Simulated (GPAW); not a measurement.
Entries from a set of simulations; values are calculated unless marked as measured.

**How the form of the self-energy moves the gap of ScAs (honeycomb monolayer)**

The cell holds 2 atoms: 1 Sc and 1 As. Its edges and angles: a = 4.343 Å, b = 4.343 Å, c = 11.400 Å, α = 90.0°, β = 90.0°, γ = 120.0°. Vacuum lies along c.

```xyz
2
Lattice="4.3427 0.0000 0.0000 -2.1713 3.7609 0.0000 0.0000 0.0000 11.4000" Properties=species:S:1:pos:R:3
Sc    0.0000    2.5072    5.6721
As    2.1713    1.2536    5.7278
```

| Property | Result |
| --- | --- |
| method | DFT, LDA, plane waves, PAW (and 3 further levels or steps) |
| program | GPAW 26.7.0 |
| settings of one run | cutoff 450 eV, GPAW PAW setups 1.2.1 data release, 6×6×1 k-mesh, nbands 312 |
| cost | 4 runs, 8 min in all on 4 MPI ranks of Arm Neoverse V2, shared host (the runs of this entry) |
| notes | The structure was relaxed with LDA. Limits: no spin-orbit coupling. Bands and cutoff are finite, so the gap is not at the basis limit. The miss can reach some tenths of an eV and take either sign; the mesh is an error of its own. The program warns of a poor linear fit in the extrapolation of some level, so the extrapolated values are rough. |
| one-shot HSE06 | 2.969 eV |
| G0W0, extrapolated in the cutoff | 3.421 eV |
| one-shot Hartree-Fock | 9.259 eV |
| known limits | not at the basis limit; no spin-orbit coupling |

G0W0, extrapolated in the cutoff: +0.452 eV against one-shot HSE06, at other bands or cutoff, so not like for like. One-shot Hartree-Fock: +6.290 eV against one-shot HSE06.

[Paths, hosts, dates, memory and timing lines, banners, echoed tables and standing remarks are left out of the program output.]

[Logs are printed without paths, hosts, clocks, repeated set-up lines and the standing remarks that a program may print on its own settings, such as how far it seeks lower states.]

[Runs of the session that timed out or met a known fault of the program may be left out.]

[Hosts, paths, dates, database ids (printed as entryN), source tags and the programs' standing remarks are cut or masked in the printed files.]
